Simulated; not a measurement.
# Is the response still linear at 0.25 V/Å? 1T-CdCl2 monolayer

The dipole of a slab grows in proportion to a weak field along its normal. Does the weak-field slope carry to a strong field?

How it was computed: unnamed code, plane waves with PAW datasets (the program's set soft_2), PBE-D3(BJ); atoms held at their relaxed places, 18 Å of vacuum, dipole correction, cell area 12.83 Å², 12×12 k-points, smearing 0.05 eV. Without field the slab has a gap of 3.97 eV.

| run | field (V/Å) | dipole (e·Å) |
| --- | --- | --- |
| run 1 | −0.03 | −0.00851 |
| run 2 | 0.00 | 0.00000 |
| run 3 | 0.03 | 0.00851 |
| run 4 | 0.25 | ? |

**Question.** What value belongs in the row marked “?”, and how far can the other rows tell?

A least-squares line through the 3 rows shown has slope 0.283667 and intercept 0.000000; no row lies more than 0.00001 e·Å off it. A perfect conductor with that slope would be 180.95 × 0.28367 / 12.83 = 4.00 Å thick. At 0.25 it gives 0.283667 × 0.25 + 0.000000 = 0.07092 e·Å, beyond the rows fitted. Rounding and scatter of the rows alone allow about ±0.00004 e·Å there.

The run itself gives 0.07093 e·Å: a miss of +0.00001 e·Å. That is under 1 % of the induced dipole, so the response is still linear.

**Limits.** Ions are held, so this is the electronic response. Of the series that stay linear within 1 %, this collection keeps about one in seven, and it keeps all that bend.

Wall times in the study that this comes from, which may hold more runs than are used here (CdCl2, 3 atoms, k-mesh 12×12×1, cutoff 420 eV), all on 2 threads of Arm Neoverse V1, shared host:

| run | level | runs | wall time |
| --- | --- | --- | --- |
| cell relaxation | PBE-D3(BJ) | 1 | 41 s |
| SCF, bands and DOS | PBE-D3(BJ) | 2 | 20 s each |
| SCF and bands | PBE-D3(BJ) | 4 | 12 s each |
| SCF and bands | PBE, spin-orbit | 2 | 65 to 66 s each |
